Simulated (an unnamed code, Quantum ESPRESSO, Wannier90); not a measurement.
# Ballistic channels from Wannier functions: zigzag Mg chain, bond 3.00 Å, width 0.8 Å, part 3 of 5

How many channels does the wire offer, and does a small Wannier basis get them right? The wire: zigzag Mg chain, bond 3.00 Å, width 0.8 Å.

Quantum ESPRESSO 7.5 and Wannier90 3.1.0; plane-wave DFT, LDA, GBRV ultrasoft pseudopotentials; cross-check by the unnamed code with PAW datasets.

So far. Step 2 (Self-consistent run): The run needed 8 iterations to bring the estimated error under 1e-07 Ry; the largest force on any atom, held or free, is 0.05 eV/Å.

## (6) Localisation, bands and conductance

Level of this step: maximally localised Wannier functions and ballistic conductance; plane-wave DFT, LDA, GBRV ultrasoft pseudopotentials (Wannier90).

After disentangling and localising, transport_mode = bulk builds principal layers from hoppings within dist_cutoff and counts open channels.

wan.win

```
num_wann = 8
num_bands = 24
num_iter = 200
num_print_cycles = 20
conv_tol = 1e-8
conv_window = 5
guiding_centres = true
dis_num_iter = 1500
dis_conv_tol = 1e-8
dis_win_min = -12.6311
dis_win_max = 7.3689
dis_froz_max = -0.1311
search_shells = 120
fermi_energy = -1.6311

transport = true
transport_mode = bulk
one_dim_axis = z
dist_cutoff = 17.25
dist_cutoff_mode = one_dim
tran_win_min = -4.0
tran_win_max = 2.0
tran_energy_step = 0.02

bands_plot = true
bands_num_points = 96
begin kpoint_path
G 0.0 0.0 0.0 Z 0.0 0.0 0.5
end kpoint_path

begin projections
Mg:s;p
end projections

begin unit_cell_cart
ang
  9.0000000000 0.0000000000 0.0000000000
  0.0000000000 8.0000000000 0.0000000000
  0.0000000000 0.0000000000 5.7827329179
end unit_cell_cart

begin atoms_frac
  Mg -0.0444444444 0.0000000000 0.0000000000
  Mg 0.0444444444 0.0000000000 0.5000000000
end atoms_frac

mp_grid = 1 1 6
begin kpoints
  0.0 0.0 0.0000000000
  0.0 0.0 0.1666666667
  0.0 0.0 0.3333333333
  0.0 0.0 0.5000000000
  0.0 0.0 0.6666666667
  0.0 0.0 0.8333333333
end kpoints
```

Command:

```
$ OMP_NUM_THREADS=1 wannier90.x wan > wan.run.log
```

What it wrote:

```text
[banner, memory and clock lines left out]
+---------------------------------------------------+
             |                                                   |
             |                   WANNIER90                       |
             |                                                   |
             +---------------------------------------------------+
             |                                                   |
             |        Welcome to the Maximally-Localized         |
             |        Generalized Wannier Functions code         |
             |                             |
             |                                                   |
             |                                                   |
             |  Wannier90 Developer Group:                       |
             |    Giovanni Pizzi    (EPFL)                       |
             |    Valerio Vitale    (Cambridge)                  |
             |    David Vanderbilt  (Rutgers University)         |
             |    Nicola Marzari    (EPFL)                       |
             |    Ivo Souza         (Universidad del Pais Vasco) |
             |    Arash A. Mostofi  (Imperial College London)    |
             |    Jonathan R. Yates (University of Oxford)       |
             |                                                   |
             |  For the full list of Wannier90 3.x authors,      |
             |  please check the code documentation and the      |
             |  README on the GitHub page of the code            |
             |                                                   |
             |                                                   |
             |                                                   |
             |  [ref] "Wannier90 as a community code:            |
             |        new features and applications",            |
             |        165902 (2020).                             |
             |            |
             |                                                   |
             |  in any publications arising from the use of      |
             |                                                   |
             |  [ref] "Maximally Localized Generalised Wannier   |
             |         Functions for Composite Energy Bands"     |
             |         N. Marzari and D. Vanderbilt              |
             |         Phys. Rev. B 56 12847 (1997)              |
             |                                                   |
             |  [ref] "Maximally Localized Wannier Functions     |
             |         for Entangled Energy Bands"               |
             |         I. Souza, N. Marzari and D. Vanderbilt    |
             |         Phys. Rev. B 65 035109 (2001)             |
             |                                                   |
             |                                                   |
             | Copyright (c) 1996-2020                           |
             |        The Wannier90 Developer Group and          |
             |        individual contributors                    |
             |                                                   |
             |      Release: 3.1.0        5th March    2020      |
             |                                                   |
             | This program is free software; you can            |
             | redistribute it and/or modify it under the terms  |
             | of the GNU General Public License as published by |
             | the Free Software Foundation; either version 2 of |
             | the License, or (at your option) any later version|
             |                                                   |
             | This program is distributed in the hope that it   |
             | will be useful, but WITHOUT ANY WARRANTY; without |
             | even the implied warranty of MERCHANTABILITY or   |
             | FITNESS FOR A PARTICULAR PURPOSE. See the GNU     |
             | General Public License for more details.          |
             |                                                   |
             | You should have received a copy of the GNU General|
             | Public License along with this program; if not,   |
             | write to the Free Software Foundation, Inc.,      |
             | 675 Mass Ave, Cambridge, MA 02139, USA.           |
             |                                                   |
             +---------------------------------------------------+
[date or host left out]
             +---------------------------------------------------+

 ******************************************************************************
 * -> Using CODATA 2006 constant values                                       *
 *    (                      *
 * -> Using Bohr value from CODATA                                            *
 ******************************************************************************

 Running in serial (with parallel executable)

                                    ------
                                    SYSTEM
                                    ------

                              Lattice Vectors (Ang)
                    a_1     9.000000   0.000000   0.000000
                    a_2     0.000000   8.000000   0.000000
                    a_3     0.000000   0.000000   5.782733

                   Unit Cell Volume:     416.35677  (Ang^3)

                        Reciprocal-Space Vectors (Ang^-1)
                    b_1     0.698132   0.000000   0.000000
                    b_2     0.000000   0.785398   0.000000
                    b_3     0.000000   0.000000   1.086543

 *----------------------------------------------------------------------------*
 |   Site       Fractional Coordinate          Cartesian Coordinate (Ang)     |
 +----------------------------------------------------------------------------+
 | Mg   1  -0.04444   0.00000   0.00000   |   -0.40000   0.00000   0.00000    |
 | Mg   2   0.04444   0.00000   0.50000   |    0.40000   0.00000   2.89137    |
 *----------------------------------------------------------------------------*
                                ------------
                                K-POINT GRID
                                ------------

             Grid size =  1 x  1 x  6      Total points =    6

 *---------------------------------- MAIN ------------------------------------*
 |  Number of Wannier Functions               :                 8             |
 |  Number of Objective Wannier Functions     :                 8             |
 |  Number of input Bloch states              :                24             |
[...]
O_D=    134.9931890 O_OD=     37.0998897 O_TOT=    196.1244632 <-- SPRD
 Delta: O_D=  0.1332263E+03 O_OD= -0.3365486E+01 O_TOT=  0.1298608E+03 <-- DLTA
 Cycle:     20
[...]
Sum of centres and spreads (  0.000400, -0.000000, 26.829257 )    56.85490289

     20    -0.400E-01     5.9677791420       56.8549028188       0.10  <-- CONV
        O_D=      0.8177207 O_OD=     32.0057975 O_TOT=     56.8549028 <-- SPRD
 Delta: O_D= -0.1126599E-01 O_OD= -0.2877224E-01 O_TOT= -0.4003823E-01 <-- DLTA
 Cycle:     40
[...]
Sum of centres and spreads (  0.006706, -0.000000, 28.921453 )    40.26452296

     40    -0.193E+01    14.1864283783       40.2645228732       0.11  <-- CONV
        O_D=      0.8962232 O_OD=     15.3369150 O_TOT=     40.2645229 <-- SPRD
 Delta: O_D=  0.4029993E+00 O_OD= -0.2328383E+01 O_TOT= -0.1925384E+01 <-- DLTA
 Cycle:     60
[...]
Sum of centres and spreads ( -0.002559,  0.000002, 28.907850 )    30.67849584

     60    -0.107E-01     0.6368631881       30.6784957613       0.12  <-- CONV
        O_D=      0.1389957 O_OD=      6.5081154 O_TOT=     30.6784958 <-- SPRD
 Delta: O_D= -0.2365832E-03 O_OD= -0.1043513E-01 O_TOT= -0.1067171E-01 <-- DLTA
 Cycle:     80
[...]
Sum of centres and spreads (  0.003955,  0.000006, 28.913312 )    30.61516481

     80    -0.292E-03     0.0839475475       30.6151647355       0.13  <-- CONV
        O_D=      0.1533791 O_OD=      6.4304010 O_TOT=     30.6151647 <-- SPRD
 Delta: O_D=  0.2134555E-03 O_OD= -0.5049826E-03 O_TOT= -0.2915271E-03 <-- DLTA
 Cycle:    100
[...]
Sum of centres and spreads (  0.002528,  0.000015, 28.913565 )    30.61181261

    100    -0.143E-03     0.0542212987       30.6118125338       0.14  <-- CONV
        O_D=      0.1537705 O_OD=      6.4266575 O_TOT=     30.6118125 <-- SPRD
 Delta: O_D= -0.6319847E-04 O_OD= -0.8024061E-04 O_TOT= -0.1434391E-03 <-- DLTA

 Writing checkpoint file wan.chk... done

 Cycle:    120
[...]
Sum of centres and spreads (  0.001040,  0.000031, 28.913361 )    30.61034710

    120    -0.348E-04     0.0386077310       30.6103470238       0.15  <-- CONV
        O_D=      0.1544752 O_OD=      6.4244872 O_TOT=     30.6103470 <-- SPRD
 Delta: O_D= -0.3423543E-04 O_OD= -0.6038935E-06 O_TOT= -0.3483933E-04 <-- DLTA
 Cycle:    140
[...]
Sum of centres and spreads (  0.000538,  0.000060, 28.913547 )    30.60971698

    140    -0.213E-04     0.0223113628       30.6097169024       0.16  <-- CONV
        O_D=      0.1544739 O_OD=      6.4238584 O_TOT=     30.6097169 <-- SPRD
 Delta: O_D=  0.6663771E-04 O_OD= -0.8792201E-04 O_TOT= -0.2128430E-04 <-- DLTA
 Cycle:    160
[...]
Sum of centres and spreads (  0.000372,  0.000116, 28.913641 )    30.60947533

    160    -0.101E-04     0.0147486190       30.6094752489       0.17  <-- CONV
        O_D=      0.1544560 O_OD=      6.4236346 O_TOT=     30.6094752 <-- SPRD
 Delta: O_D= -0.2949676E-04 O_OD=  0.1940771E-04 O_TOT= -0.1008905E-04 <-- DLTA
 Cycle:    180
[...]
Sum of centres and spreads (  0.000084,  0.000210, 28.913582 )    30.60936753

    180    -0.259E-05     0.0102337898       30.6093674548       0.18  <-- CONV
        O_D=      0.1545916 O_OD=      6.4233913 O_TOT=     30.6093675 <-- SPRD
 Delta: O_D= -0.8268346E-05 O_OD=  0.5673730E-05 O_TOT= -0.2594616E-05 <-- DLTA
 Cycle:    200
[...]
Sum of centres and spreads (  0.000017,  0.000390, 28.913629 )    30.60932054

    200    -0.164E-05     0.0061406092       30.6093204626       0.19  <-- CONV
        O_D=      0.1545647 O_OD=      6.4233712 O_TOT=     30.6093205 <-- SPRD
 Delta: O_D=  0.1849817E-04 O_OD= -0.2014146E-04 O_TOT= -0.1643289E-05 <-- DLTA

 Writing checkpoint file wan.chk... done

 Final State
  WF centre and spread    1  (  0.674716, -0.000023,  1.309253 )     3.48894871
  WF centre and spread    2  ( -0.666997, -0.000023,  7.363555 )     3.46538017
  WF centre and spread    3  ( -1.910908, -0.000136,  0.001254 )     4.27185482
  WF centre and spread    4  ( -0.524451,  0.000372, -0.000000 )     4.07841788
  WF centre and spread    5  ( -0.674637, -0.000025,  4.200639 )     3.48864886
  WF centre and spread    6  (  0.667078, -0.000026, 10.254941 )     3.46567471
  WF centre and spread    7  (  1.910763, -0.000144,  2.892619 )     4.27197691
  WF centre and spread    8  (  0.524452,  0.000395,  2.891366 )     4.07841847
  Sum of centres and spreads (  0.000017,  0.000390, 28.913629 )    30.60932054

         Spreads (Ang^2)       Omega I      =    24.031384622
        ================       Omega D      =     0.154564650
                               Omega OD     =     6.423371190
    Final Spread (Ang^2)       Omega Total  =    30.609320463

 Writing checkpoint file wan.chk... done

 *---------------------------------------------------------------------------*
 |                               PLOTTING                                    |
 *---------------------------------------------------------------------------*

 Translated centres
    translation centre in fractional coordinate:  0.000000  0.000000  0.250000
  WF centre     1  (  0.674716, -0.000023,  1.309253 )
  WF centre     2  ( -0.666997, -0.000023,  1.580822 )
  WF centre     3  ( -1.910908, -0.000136,  0.001254 )
  WF centre     4  ( -0.524451,  0.000372, -0.000000 )
  WF centre     5  ( -0.674637, -0.000025,  4.200639 )
  WF centre     6  (  0.667078, -0.000026, -1.310525 )
  WF centre     7  (  1.910763, -0.000144,  2.892619 )
  WF centre     8  (  0.524452,  0.000395,  2.891366 )

 Calculating interpolated band-structure

 *---------------------------------------------------------------------------*
 |                              TRANSPORT                                    |
 *---------------------------------------------------------------------------*

 Calculation of Quantum Conductance and DoS: bulk mode

 Maximum imaginary part of the real-space Hamiltonian:     0.036347

     Maximum real part of the real-space Hamiltonian at each lattice point
            Lattice point R           Max |H_ij(R)|
                  -4                     0.000000
                  -3                     0.015943
                  -2                     0.218847
                  -1                     1.661693
                   0                     1.661650
                   1                     1.661693
                   2                     0.218847
                   3                     0.015943
                   4                     0.000000

 Number of unit cells inside the principal layer:     3
 Number of Wannier Functions inside the principal layer:    24

 Calculating quantum conductance and density of states... done

 All done: wannier90 exiting
[key lines of the parts left out:]
|  Fermi energy (eV)                         :            -1.631             |
```

This step gave:

```
lead channels at the Fermi level, one spin                                        : 3.29e-6
total spread                                                                      : 30.61 Å²
gauge-invariant spread                                                            : 24.03 Å²
largest misfit to plane-wave levels between mesh points, inside the frozen window : 0.1782 eV
```

Per spin. Table of quantum conductance of the perfect wire, open channels by energy, zero at the Fermi level:

```
energy (eV)  quantum conductance of the perfect wire, open channels
    -4.0000                                                  1.0e-9
    -3.7600                                                   1.000
    -3.5000                                                       1
    -3.2600                                                       1
    -3.0000                                                       1
    -2.7600                                                       1
    -2.5000                                                       1
    -2.2600                                                       1
    -2.0000                                                       1
    -1.7600                                                       1
    -1.5000                                                       1
    -1.2600                                                       1
    -1.0200                                                       1
    -0.7600                                                       1
    -0.5000                                                       1
    -0.2600                                                   1.000
     0.0000                                                  3.3e-6
     0.2400                                                    1.00
     0.5000                                                       2
     0.7400                                                       2
     1.0000                                                       2
     1.2400                                                    2.00
     1.5000                                                       3
     1.7400                                                       3
     2.0000                                                       3
```

Wannier functions:

```
no.    x (Å)     y (Å)     z (Å)  spread (Å²)
  1   0.6747  -2.30e-5     1.309        3.489
  2   -0.667  -2.30e-5     7.364        3.465
  3   -1.911  -1.36e-4  0.001254        4.272
  4  -0.5245   3.72e-4         0        4.078
  5  -0.6746  -2.50e-5     4.201        3.489
  6   0.6671  -2.60e-5     10.25        3.466
  7    1.911  -1.44e-4     2.893        4.272
  8   0.5245   3.95e-4     2.891        4.078
```

Electronic bands along the path, in eV, zero at the Fermi level; v1 is the highest filled band, c1 the lowest empty one:

```
  point     v2     v1    c1    c2    c3    c4
      Γ  -3.80  -0.19  0.18  0.27  1.26  2.31
halfway  -3.62  -1.39  0.42  0.54  2.08  2.58
      Z  -2.70  -2.70  1.06  1.06  1.32  1.32
```

The electronic bands as a text plot (rows in eV, shown from -3.8 to 3.4 only):

```
    3.2 |          ++++++++          +++++++++++++++++
    2.9 |                  ++++++++++
    2.6 |                   ++++ +++++++
    2.3 |+++++++++++++++++++++++++      ++++++
    2.0 |            +++          +++++++++   ++++++
    1.7 |        ++++                      ++++++++++++++++
    1.4 |  ++++++                                     +++++++++++
    1.1 |++                                            ++++++++++
    0.8 |                                   +++++++++++++++++
    0.5 |                  ++++++++++++++++++++++++
    0.2 |++++++++++++++++++++++++
   -0.1 |*            ++++
   -0.4 | ************
   -0.7 |             *****
   -1.0 |                  ****
   -1.3 |                      ******
   -1.6 |                            *******
   -1.9 |                                   ****
   -2.2 |                                       ******
   -2.5 |                                             *********
   -2.8 |                                                    ****
   -3.1 |                                               *****
   -3.4 |                               ****************
   -3.7 |*******************************
         Γ                                                      Z
```

Bands and channels are those of the Wannier model: bands that were not projected, and all outside the frozen window, are missing or only approximate.

## (7) Neighbour list from wannier90 -pp, with dis_froz_max − E_F = 0.0

How much does a setting matter? One run is repeated with a change.

wan_w.win is the input of step 6 with these lines changed:

```diff
@@ -11,3 +11,3 @@
 dis_win_max = 7.3689
-dis_froz_max = -0.1311
+dis_froz_max = -1.6311
 search_shells = 120
```

Command:

```
$ OMP_NUM_THREADS=1 wannier90.x -pp wan_w > wan_w.pp.log
```

## (8) Overlaps and projections

The same post-processing, on the changed run.

wan_w.p2w.in

```
&inputpp
  prefix = 'nscf'
  outdir = './out'
  seedname = 'wan_w'
  write_mmn = .true.
  write_amn = .true.
  write_unk = .false.
/
```

Command:

```
$ OMP_NUM_THREADS=1 mpirun -n 2 pw2wannier90.x -in wan_w.p2w.in > wan_w.p2w.out
```

(Continued in part 4 of 5.)

[Logs are printed without paths, hosts, clocks, repeated set-up lines and the standing remarks that a program may print on its own settings, such as how far it seeks lower states.]

[Hosts, paths, dates, database ids (printed as entryN), source tags and the programs' standing remarks are cut or masked in the printed files.]

[Maps of the electrostatic potential energy from the unnamed code leave out the sawtooth potential of an applied field or a dipole correction, so their vacuum need not be flat; planar profiles and work functions include it.]
